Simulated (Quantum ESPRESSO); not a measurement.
# C (diamond type): gap and tunnelling decay against the lattice constant, part 3 of 4

How does squeezing or stretching C (diamond type) change its quality as a tunnel barrier?

Quantum ESPRESSO 7.5; plane-wave DFT, PBE, GBRV ultrasoft pseudopotentials.

So far. Step 6 (SCF with pw.x, a = 3.463 Å): The run needed 7 iterations to bring the estimated error under 1e-09 Ry.

## Step 7: Complex bands with pwcond.x, a = 3.463 Å

Level of this step: complex band structure by pwcond; plane-wave DFT, PBE, GBRV ultrasoft pseudopotentials (Quantum ESPRESSO).

Input file a2.cbs.in:

```
&inputcond
  outdir = './out'
  prefixl = 'a2.scf'
  band_file = 'a2.cbs'
  ikind = 0
  ewind = 4.0
  epsproj = 1e-05
  nz1 = 7
  energy0 = 6.45
  denergy = -0.15
/
3
  0.00000000 0.00000000 1.00000000
  0.50000000 0.00000000 1.00000000
  0.50000000 0.50000000 1.00000000
51
```

Started as:

```bash
> OMP_NUM_THREADS=1 mpirun -n 4 pwcond.x -in a2.cbs.in > a2.cbs.out
```

What it wrote:

```text
[banner, memory and clock lines left out]
Program PWCOND v.7.5 starts
[citation notice left out]

[...]
./out/a2.scf.save/

     IMPORTANT: XC functional enforced from input :
     Exchange-correlation= PBE
                           (   1   4   3   4   0   0   0)
     Any further DFT definition will be discarded
     Please, verify this is what you really want

     Reading collected, re-writing distributed wavefunctions

===== INPUT FILE containing the left lead =====

     GEOMETRY:

     lattice parameter (alat)  =       4.6274  a.u.
[...]
-0.0963672  -0.0000000   6.3000000
  -0.0964526  -0.0000000   6.3000000
  -0.1850869   0.0000000   6.3000000
[... further energies and points left out ...]
---  E-Ef =   -0.9000000  k =    0.5000000   0.5000000
---  ie =         50  ik =          3
 Nchannels of the left tip =            0
 Right moving states:
   k1(2pi/a)   k2(2pi/a)   E-Ef (eV)
 Left moving states:
   k1(2pi/a)   k2(2pi/a)   E-Ef (eV)

---  E-Ef =   -1.0500000  k =    0.5000000   0.5000000
---  ie =         51  ik =          3
 Nchannels of the left tip =            0
 Right moving states:
   k1(2pi/a)   k2(2pi/a)   E-Ef (eV)
 Left moving states:
   k1(2pi/a)   k2(2pi/a)   E-Ef (eV)

[...]
```

Elapsed: 17 s, on 4 MPI ranks of Intel Xeon at 2.70GHz, shared host; peak memory 0.2 GiB.

Read from the output:

- peak of the smallest κ at the zone centre: 0.31 Å⁻¹

## Step 8: SCF with pw.x, a = 3.516 Å

Input file a3.scf.in:

```
&control
  prefix = 'a3.scf'
  outdir = './out'
  pseudo_dir = './pseudo'
  calculation = 'scf'
  tprnfor = .true.
/
&system
  ibrav = 0
  nat = 4
  ntyp = 1
  ecutwfc = 40
  ecutrho = 200
  occupations = 'fixed'
  nbnd = 12
/
&electrons
  conv_thr = 1e-09
  mixing_beta = 0.6
  electron_maxstep = 120
/
ATOMIC_SPECIES
  C   12.0110  c_pbe_v1.2.uspp.F.UPF
CELL_PARAMETERS angstrom
  2.48618744265190 0.00000000000000 0.00000000000000
  0.00000000000000 2.48618744265190 0.00000000000000
  0.00000000000000 0.00000000000000 3.51600000000000
ATOMIC_POSITIONS crystal
  C   0.000000000000 0.000000000000 0.000000000000
  C   0.500000000000 0.000000000000 0.250000000000
  C   0.500000000000 0.500000000000 0.500000000000
  C   0.000000000000 0.500000000000 0.750000000000
K_POINTS automatic
  10 10 8 0 0 0
```

Started as:

```bash
> OMP_NUM_THREADS=1 mpirun -n 4 pw.x -nk 4 -in a3.scf.in > a3.scf.out
```

What it wrote:

```text
[banner, memory and clock lines left out]
Program PWSCF v.7.5 starts
[...]
Message from routine setup:
[...]
number of electrons       =        16.00
     number of Kohn-Sham states=           12
     kinetic-energy cutoff     =      40.0000  Ry
     charge density cutoff     =     200.0000  Ry
[...]
number of k points=   105
[...]
Dense  grid:     6969 G-vectors     FFT dimensions: (  24,  24,  30)
[...]
Starting wfcs are   16 randomized atomic wfcs
[...]
estimated scf accuracy    <       0.25215645 Ry
[...]
estimated scf accuracy    <       0.01798736 Ry
[...]
estimated scf accuracy    <       0.00016990 Ry
[...]
estimated scf accuracy    <       0.00000422 Ry
[...]
estimated scf accuracy    <       0.00000007 Ry
[...]
estimated scf accuracy    <          7.2E-09 Ry
[...]
highest occupied, lowest unoccupied level (ev):    14.1347   18.3820
!    total energy              =     -45.91722132 Ry
     estimated scf accuracy    <          1.8E-10 Ry
[...]
one-electron contribution =      17.07826396 Ry
     hartree contribution      =       3.77856246 Ry
     xc contribution           =     -14.88652525 Ry
     ewald contribution        =     -51.88752249 Ry
     convergence has been achieved in   7 iterations
[...]
Total force =     0.000001     Total SCF correction =     0.000002
[...]
```

Run time: 3.4 s. Hardware: 4 MPI ranks; peak memory 0.21 GiB; 12 s of CPU time.

This step gave:

| Item | Value |
| --- | --- |
| free energy | -624.7356 eV |
| valence top, on the run's zero | 14.13 eV |
| conduction bottom, on the run's zero | 18.38 eV |
| gap by band count | 4.247 eV |

## Step 9: Complex bands with pwcond.x, a = 3.516 Å

a3.cbs.in is the input of step 7 with these lines changed:

```diff
@@ -2,4 +2,4 @@
   outdir = './out'
-  prefixl = 'a2.scf'
-  band_file = 'a2.cbs'
+  prefixl = 'a3.scf'
+  band_file = 'a3.cbs'
   ikind = 0
```

Started as:

```bash
> OMP_NUM_THREADS=1 mpirun -n 4 pwcond.x -in a3.cbs.in > a3.cbs.out
```

What it wrote:

```text
[banner, memory and clock lines left out]
Program PWCOND v.7.5 starts
[citation notice left out]

[...]
./out/a3.scf.save/

     IMPORTANT: XC functional enforced from input :
     Exchange-correlation= PBE
                           (   1   4   3   4   0   0   0)
     Any further DFT definition will be discarded
     Please, verify this is what you really want

     Reading collected, re-writing distributed wavefunctions

===== INPUT FILE containing the left lead =====

     GEOMETRY:

     lattice parameter (alat)  =       4.6982  a.u.
[...]
-0.1124593  -0.0000000   6.3000000
  -0.1126896  -0.0000000   6.3000000
  -0.1959429   0.0000000   6.3000000
[... further energies and points left out ...]
---  E-Ef =   -0.9000000  k =    0.5000000   0.5000000
---  ie =         50  ik =          3
 Nchannels of the left tip =            0
 Right moving states:
   k1(2pi/a)   k2(2pi/a)   E-Ef (eV)
 Left moving states:
   k1(2pi/a)   k2(2pi/a)   E-Ef (eV)

---  E-Ef =   -1.0500000  k =    0.5000000   0.5000000
---  ie =         51  ik =          3
 Nchannels of the left tip =            0
 Right moving states:
   k1(2pi/a)   k2(2pi/a)   E-Ef (eV)
 Left moving states:
   k1(2pi/a)   k2(2pi/a)   E-Ef (eV)

[...]
```

Wall time 22 s (4 MPI ranks); peak memory 0.2 GiB; 88 s of CPU time.

This step gave:

| Quantity | Value |
| --- | --- |
| energy of the peak at the zone centre | 2.55 eV |

## Step 10: Self-consistent run, a = 3.57 Å

a4.scf.in is the input of step 8 with these lines changed:

```diff
@@ -1,3 +1,3 @@
 &control
-  prefix = 'a3.scf'
+  prefix = 'a4.scf'
   outdir = './out'
@@ -24,5 +24,5 @@
 CELL_PARAMETERS angstrom
-  2.48618744265190 0.00000000000000 0.00000000000000
-  0.00000000000000 2.48618744265190 0.00000000000000
-  0.00000000000000 0.00000000000000 3.51600000000000
+  2.52437120883597 0.00000000000000 0.00000000000000
+  0.00000000000000 2.52437120883597 0.00000000000000
+  0.00000000000000 0.00000000000000 3.57000000000000
 ATOMIC_POSITIONS crystal
```

Started as:

```bash
> OMP_NUM_THREADS=1 mpirun -n 4 pw.x -nk 4 -in a4.scf.in > a4.scf.out
```

What it wrote:

```text
[banner, memory and clock lines left out]
Program PWSCF v.7.5 starts
[...]
Message from routine setup:
[...]
number of electrons       =        16.00
     number of Kohn-Sham states=           12
     kinetic-energy cutoff     =      40.0000  Ry
     charge density cutoff     =     200.0000  Ry
[...]
number of k points=   105
[...]
Dense  grid:     7387 G-vectors     FFT dimensions: (  24,  24,  32)
[...]
Starting wfcs are   16 randomized atomic wfcs
[...]
estimated scf accuracy    <       0.22715385 Ry
[...]
estimated scf accuracy    <       0.01653933 Ry
[...]
estimated scf accuracy    <       0.00017839 Ry
[...]
estimated scf accuracy    <       0.00000350 Ry
[...]
estimated scf accuracy    <       0.00000007 Ry
[...]
estimated scf accuracy    <          4.4E-09 Ry
[...]
highest occupied, lowest unoccupied level (ev):    13.2973   17.4421
!    total energy              =     -45.92244557 Ry
     estimated scf accuracy    <          1.8E-10 Ry
[...]
one-electron contribution =      16.04319577 Ry
     hartree contribution      =       3.87135082 Ry
     xc contribution           =     -14.73432296 Ry
     ewald contribution        =     -51.10266919 Ry
     convergence has been achieved in   7 iterations
[...]
Total force =     0.000002     Total SCF correction =     0.000000
[...]
```

Elapsed: 3.4 s, on 4 MPI ranks; peak memory 0.21 GiB; 12 s of CPU time.

Read from the output:

| Item | Value |
| --- | --- |
| free energy | -624.8067 eV |
| valence top, on the run's zero | 13.30 eV |
| conduction bottom, on the run's zero | 17.44 eV |
| gap by band count | 4.145 eV |

## Step 11: Complex bands with pwcond.x, a = 3.57 Å

a4.cbs.in is the input of step 9 with these lines changed:

```diff
@@ -2,4 +2,4 @@
   outdir = './out'
-  prefixl = 'a3.scf'
-  band_file = 'a3.cbs'
+  prefixl = 'a4.scf'
+  band_file = 'a4.cbs'
   ikind = 0
```

Started as:

```bash
> OMP_NUM_THREADS=1 mpirun -n 4 pwcond.x -in a4.cbs.in > a4.cbs.out
```

What it wrote:

```text
[banner, memory and clock lines left out]
Program PWCOND v.7.5 starts
[citation notice left out]

[...]
./out/a4.scf.save/

     IMPORTANT: XC functional enforced from input :
     Exchange-correlation= PBE
                           (   1   4   3   4   0   0   0)
     Any further DFT definition will be discarded
     Please, verify this is what you really want

     Reading collected, re-writing distributed wavefunctions

===== INPUT FILE containing the left lead =====

     GEOMETRY:

     lattice parameter (alat)  =       4.7704  a.u.
[...]
-0.1285906  -0.0000000   6.3000000
  -0.1288519  -0.0000000   6.3000000
  -0.2077923   0.0000000   6.3000000
[... further energies and points left out ...]
---  E-Ef =   -0.9000000  k =    0.5000000   0.5000000
---  ie =         50  ik =          3
 Nchannels of the left tip =            0
 Right moving states:
   k1(2pi/a)   k2(2pi/a)   E-Ef (eV)
 Left moving states:
   k1(2pi/a)   k2(2pi/a)   E-Ef (eV)

---  E-Ef =   -1.0500000  k =    0.5000000   0.5000000
---  ie =         51  ik =          3
 Nchannels of the left tip =            0
 Right moving states:
   k1(2pi/a)   k2(2pi/a)   E-Ef (eV)
 Left moving states:
   k1(2pi/a)   k2(2pi/a)   E-Ef (eV)

[...]
```

The job ended after 20 s (4 MPI ranks; peak memory 0.21 GiB; 78 s of CPU time).

Numbers from this step:

* peak of the smallest κ at the zone centre: 0.311 Å⁻¹

K across = (0, 0) in the cell's reciprocal vectors; values within 0.0025 1/Å of each other count once, columns are sorted by size at each energy, a dash where no further value was kept. The Im kz of the slowest decaying states by energy, zero at the highest filled level of the SCF mesh:

| energy (eV) | decay 1 (Å⁻¹) | decay 2 (Å⁻¹) | decay 3 (Å⁻¹) |
| --- | --- | --- | --- |
| -1.05 | 1.40 | 2.32 | 2.70 |
| -0.75 | 1.35 | 2.30 | 2.69 |
| -0.60 | 1.33 | 2.30 | 2.68 |
| -0.30 | 1.29 | 2.28 | 2.67 |
| 0.00 | 0.004 | 0.034 | 1.25 |
| 0.30 | 0.147 | 0.202 | 1.21 |
| 0.45 | 0.177 | 0.245 | 1.18 |
| 0.75 | 0.22 | 0.312 | 1.14 |
| 1.05 | 0.251 | 0.365 | 1.09 |
| 1.35 | 0.273 | 0.408 | 1.03 |
| 1.50 | 0.282 | 0.428 | 1.01 |
| 1.80 | 0.296 | 0.463 | 0.952 |
| 2.10 | 0.305 | 0.494 | 0.892 |
| 2.25 | 0.308 | 0.508 | 0.86 |
| 2.55 | 0.311 | 0.534 | 0.793 |
| 2.85 | 0.31 | 0.557 | 0.718 |
| 3.15 | 0.307 | 0.578 | 0.633 |
| 3.30 | 0.303 | 0.585 | 2.07 |
| 3.60 | 0.294 | 0.472 | 0.605 |
| 3.90 | 0.281 | 0.317 | 0.62 |
| 4.05 | 0.193 | 0.273 | 0.627 |
| 4.35 | 0.253 | 0.64 | 2.01 |
| 4.65 | 0.227 | 0.652 | 2.00 |
| 4.95 | 0.192 | 0.662 | 1.98 |
| 5.10 | 0.17 | 0.666 | 1.97 |
| 5.40 | 0.108 | 0.674 | 1.95 |
| 5.70 | 0.223 | 0.68 | 1.93 |
| 6.00 | 0.396 | 0.685 | 1.91 |
| 6.15 | 0.452 | 0.687 | 1.91 |
| 6.45 | 0.538 | 0.69 | 1.89 |

## Step 12: Ground state, a = 3.624 Å

a5.scf.in is the input of step 10 with these lines changed:

```diff
@@ -1,3 +1,3 @@
 &control
-  prefix = 'a4.scf'
+  prefix = 'a5.scf'
   outdir = './out'
@@ -24,5 +24,5 @@
 CELL_PARAMETERS angstrom
-  2.52437120883597 0.00000000000000 0.00000000000000
-  0.00000000000000 2.52437120883597 0.00000000000000
-  0.00000000000000 0.00000000000000 3.57000000000000
+  2.56255497502005 0.00000000000000 0.00000000000000
+  0.00000000000000 2.56255497502005 0.00000000000000
+  0.00000000000000 0.00000000000000 3.62400000000000
 ATOMIC_POSITIONS crystal
```

Started as:

```bash
> OMP_NUM_THREADS=1 mpirun -n 4 pw.x -nk 4 -in a5.scf.in > a5.scf.out
```

What it wrote:

```text
[banner, memory and clock lines left out]
Program PWSCF v.7.5 starts
[...]
Message from routine setup:
[...]
number of electrons       =        16.00
     number of Kohn-Sham states=           12
     kinetic-energy cutoff     =      40.0000  Ry
     charge density cutoff     =     200.0000  Ry
[...]
number of k points=   105
[...]
Dense  grid:     7699 G-vectors     FFT dimensions: (  24,  24,  32)
[...]
Starting wfcs are   16 randomized atomic wfcs
[...]
estimated scf accuracy    <       0.20421561 Ry
[...]
estimated scf accuracy    <       0.01524017 Ry
[...]
estimated scf accuracy    <       0.00018593 Ry
[...]
estimated scf accuracy    <       0.00000282 Ry
[...]
estimated scf accuracy    <       0.00000006 Ry
[...]
estimated scf accuracy    <          4.0E-09 Ry
[...]
highest occupied, lowest unoccupied level (ev):    12.5016   16.5476
!    total energy              =     -45.91830631 Ry
     estimated scf accuracy    <          8.9E-11 Ry
[...]
one-electron contribution =      15.04589021 Ry
     hartree contribution      =       3.96506712 Ry
     xc contribution           =     -14.58805807 Ry
     ewald contribution        =     -50.34120558 Ry
     convergence has been achieved in   7 iterations
[...]
Total force =     0.000002     Total SCF correction =     0.000002
[...]
```

Wall time 4.7 s (4 MPI ranks); peak memory 0.22 GiB; 17 s of CPU time.

Numbers from this step:

| Quantity | Value |
| --- | --- |
| free energy | -624.7504 eV |
| valence top, on the run's zero | 12.50 eV |
| conduction bottom, on the run's zero | 16.55 eV |
| gap by band count | 4.046 eV |

## Step 13: Complex bands with pwcond.x, a = 3.624 Å

a5.cbs.in is the input of step 11 with these lines changed:

```diff
@@ -2,4 +2,4 @@
   outdir = './out'
-  prefixl = 'a4.scf'
-  band_file = 'a4.cbs'
+  prefixl = 'a5.scf'
+  band_file = 'a5.cbs'
   ikind = 0
```

Started as:

```bash
> OMP_NUM_THREADS=1 mpirun -n 4 pwcond.x -in a5.cbs.in > a5.cbs.out
```

What it wrote:

```text
[banner, memory and clock lines left out]
Program PWCOND v.7.5 starts
[citation notice left out]

[...]
./out/a5.scf.save/

     IMPORTANT: XC functional enforced from input :
     Exchange-correlation= PBE
                           (   1   4   3   4   0   0   0)
     Any further DFT definition will be discarded
     Please, verify this is what you really want

     Reading collected, re-writing distributed wavefunctions

===== INPUT FILE containing the left lead =====

     GEOMETRY:

     lattice parameter (alat)  =       4.8425  a.u.
[...]
-0.1456283  -0.0000000   6.3000000
  -0.1456629  -0.0000000   6.3000000
  -0.2204349   0.0000000   6.3000000
[... further energies and points left out ...]
---  E-Ef =   -0.9000000  k =    0.5000000   0.5000000
---  ie =         50  ik =          3
 Nchannels of the left tip =            0
 Right moving states:
   k1(2pi/a)   k2(2pi/a)   E-Ef (eV)
 Left moving states:
   k1(2pi/a)   k2(2pi/a)   E-Ef (eV)

---  E-Ef =   -1.0500000  k =    0.5000000   0.5000000
---  ie =         51  ik =          3
 Nchannels of the left tip =            0
 Right moving states:
   k1(2pi/a)   k2(2pi/a)   E-Ef (eV)
 Left moving states:
   k1(2pi/a)   k2(2pi/a)   E-Ef (eV)

[...]
```

It took 30 s on 4 MPI ranks; peak memory 0.21 GiB; 1.9 min of CPU time.

Read from the output:

```
peak of the smallest κ at the zone centre : 0.312 Å⁻¹
```

## Step 14: Self-consistent run, a = 3.677 Å

a6.scf.in is the input of step 12 with these lines changed:

```diff
@@ -1,3 +1,3 @@
 &control
-  prefix = 'a5.scf'
+  prefix = 'a6.scf'
   outdir = './out'
@@ -24,5 +24,5 @@
 CELL_PARAMETERS angstrom
-  2.56255497502005 0.00000000000000 0.00000000000000
-  0.00000000000000 2.56255497502005 0.00000000000000
-  0.00000000000000 0.00000000000000 3.62400000000000
+  2.60003163442294 0.00000000000000 0.00000000000000
+  0.00000000000000 2.60003163442294 0.00000000000000
+  0.00000000000000 0.00000000000000 3.67700000000000
 ATOMIC_POSITIONS crystal
```

Started as:

```bash
> OMP_NUM_THREADS=1 mpirun -n 4 pw.x -nk 4 -in a6.scf.in > a6.scf.out
```

What it wrote:

```text
[banner, memory and clock lines left out]
Program PWSCF v.7.5 starts
[...]
Message from routine setup:
[...]
number of electrons       =        16.00
     number of Kohn-Sham states=           12
     kinetic-energy cutoff     =      40.0000  Ry
     charge density cutoff     =     200.0000  Ry
[...]
number of k points=   105
[...]
Dense  grid:     7999 G-vectors     FFT dimensions: (  24,  24,  32)
[...]
Starting wfcs are   16 randomized atomic wfcs
[...]
estimated scf accuracy    <       0.18364788 Ry
[...]
estimated scf accuracy    <       0.01409408 Ry
[...]
estimated scf accuracy    <       0.00019210 Ry
[...]
estimated scf accuracy    <       0.00000219 Ry
[...]
estimated scf accuracy    <       0.00000006 Ry
[...]
estimated scf accuracy    <       0.00000001 Ry
[...]
highest occupied, lowest unoccupied level (ev):    11.7589   15.7103
!    total energy              =     -45.90619352 Ry
     estimated scf accuracy    <          3.5E-10 Ry
[...]
one-electron contribution =      14.10145891 Ry
     hartree contribution      =       4.05800555 Ry
     xc contribution           =     -14.45006673 Ry
     ewald contribution        =     -49.61559124 Ry
     convergence has been achieved in   7 iterations
[...]
Total force =     0.000001     Total SCF correction =     0.000005
[...]
```

Run time: 3.6 s. Hardware: 4 MPI ranks; peak memory 0.21 GiB.

Numbers from this step:

```
free energy                          : -624.5856 eV
valence top, on the run's zero       : 11.76 eV
conduction bottom, on the run's zero : 15.71 eV
gap by band count                    : 3.951 eV
```

## Step 15: Complex bands with pwcond.x, a = 3.677 Å

a6.cbs.in is the input of step 13 with these lines changed:

```diff
@@ -2,4 +2,4 @@
   outdir = './out'
-  prefixl = 'a5.scf'
-  band_file = 'a5.cbs'
+  prefixl = 'a6.scf'
+  band_file = 'a6.cbs'
   ikind = 0
```

Started as:

```bash
> OMP_NUM_THREADS=1 mpirun -n 4 pwcond.x -in a6.cbs.in > a6.cbs.out
```

What it wrote:

```text
[banner, memory and clock lines left out]
Program PWCOND v.7.5 starts
[citation notice left out]

[...]
./out/a6.scf.save/

     IMPORTANT: XC functional enforced from input :
     Exchange-correlation= PBE
                           (   1   4   3   4   0   0   0)
     Any further DFT definition will be discarded
     Please, verify this is what you really want

     Reading collected, re-writing distributed wavefunctions

===== INPUT FILE containing the left lead =====

     GEOMETRY:

     lattice parameter (alat)  =       4.9133  a.u.
[...]
-0.1614819  -0.0000000   6.3000000
  -0.1614819  -0.0000000   6.3000000
  -0.2338139   0.0000000   6.3000000
[... further energies and points left out ...]
---  E-Ef =   -0.9000000  k =    0.5000000   0.5000000
---  ie =         50  ik =          3
 Nchannels of the left tip =            0
 Right moving states:
   k1(2pi/a)   k2(2pi/a)   E-Ef (eV)
 Left moving states:
   k1(2pi/a)   k2(2pi/a)   E-Ef (eV)

---  E-Ef =   -1.0500000  k =    0.5000000   0.5000000
---  ie =         51  ik =          3
 Nchannels of the left tip =            0
 Right moving states:
   k1(2pi/a)   k2(2pi/a)   E-Ef (eV)
 Left moving states:
   k1(2pi/a)   k2(2pi/a)   E-Ef (eV)

[...]
```

Elapsed: 22 s, on 4 MPI ranks; peak memory 0.21 GiB; 85 s of CPU time.

This step gave:

| Item | Value |
| --- | --- |
| energy of the peak at the zone centre | 2.4 eV |

## Step 16: SCF with pw.x, a = 3.731 Å

a7.scf.in is the input of step 14 with these lines changed:

```diff
@@ -1,3 +1,3 @@
 &control
-  prefix = 'a6.scf'
+  prefix = 'a7.scf'
   outdir = './out'
@@ -24,5 +24,5 @@
 CELL_PARAMETERS angstrom
-  2.60003163442294 0.00000000000000 0.00000000000000
-  0.00000000000000 2.60003163442294 0.00000000000000
-  0.00000000000000 0.00000000000000 3.67700000000000
+  2.63821540060701 0.00000000000000 0.00000000000000
+  0.00000000000000 2.63821540060701 0.00000000000000
+  0.00000000000000 0.00000000000000 3.73100000000000
 ATOMIC_POSITIONS crystal
```

Started as:

```bash
> OMP_NUM_THREADS=1 mpirun -n 4 pw.x -nk 4 -in a7.scf.in > a7.scf.out
```

What it wrote:

```text
[banner, memory and clock lines left out]
Program PWSCF v.7.5 starts
[...]
Message from routine setup:
[...]
number of electrons       =        16.00
     number of Kohn-Sham states=           12
     kinetic-energy cutoff     =      40.0000  Ry
     charge density cutoff     =     200.0000  Ry
[...]
number of k points=   105
[...]
Dense  grid:     8463 G-vectors     FFT dimensions: (  24,  24,  32)
[...]
Starting wfcs are   16 randomized atomic wfcs
[...]
estimated scf accuracy    <       0.16466512 Ry
[...]
estimated scf accuracy    <       0.01304845 Ry
[...]
estimated scf accuracy    <       0.00019797 Ry
[...]
estimated scf accuracy    <       0.00000166 Ry
[...]
estimated scf accuracy    <       0.00000005 Ry
[...]
estimated scf accuracy    <          5.9E-09 Ry
[...]
estimated scf accuracy    <          1.1E-09 Ry
[...]
highest occupied, lowest unoccupied level (ev):    11.0389   14.8965
!    total energy              =     -45.88663720 Ry
     estimated scf accuracy    <          5.6E-11 Ry
[...]
one-electron contribution =      13.17207865 Ry
     hartree contribution      =       4.15370527 Ry
     xc contribution           =     -14.31493279 Ry
     ewald contribution        =     -48.89748834 Ry
     convergence has been achieved in   8 iterations
[...]
Total force =     0.000000     Total SCF correction =     0.000002
[...]
```

The job ended after 4.5 s (4 MPI ranks; peak memory 0.22 GiB).

Read from the output:

| Quantity | Value |
| --- | --- |
| free energy | -624.3195 eV |
| valence top, on the run's zero | 11.04 eV |
| conduction bottom, on the run's zero | 14.90 eV |
| gap by band count | 3.858 eV |

[end of part 3 of 4]

[Logs are printed without paths, hosts, clocks, repeated set-up lines and the standing remarks that a program may print on its own settings, such as how far it seeks lower states.]

[Hosts, paths, dates, database ids (printed as entryN), source tags and the programs' standing remarks are cut or masked in the printed files.]

[Maps of the electrostatic potential energy from the unnamed code leave out the sawtooth potential of an applied field or a dipole correction, so their vacuum need not be flat; planar profiles and work functions include it.]
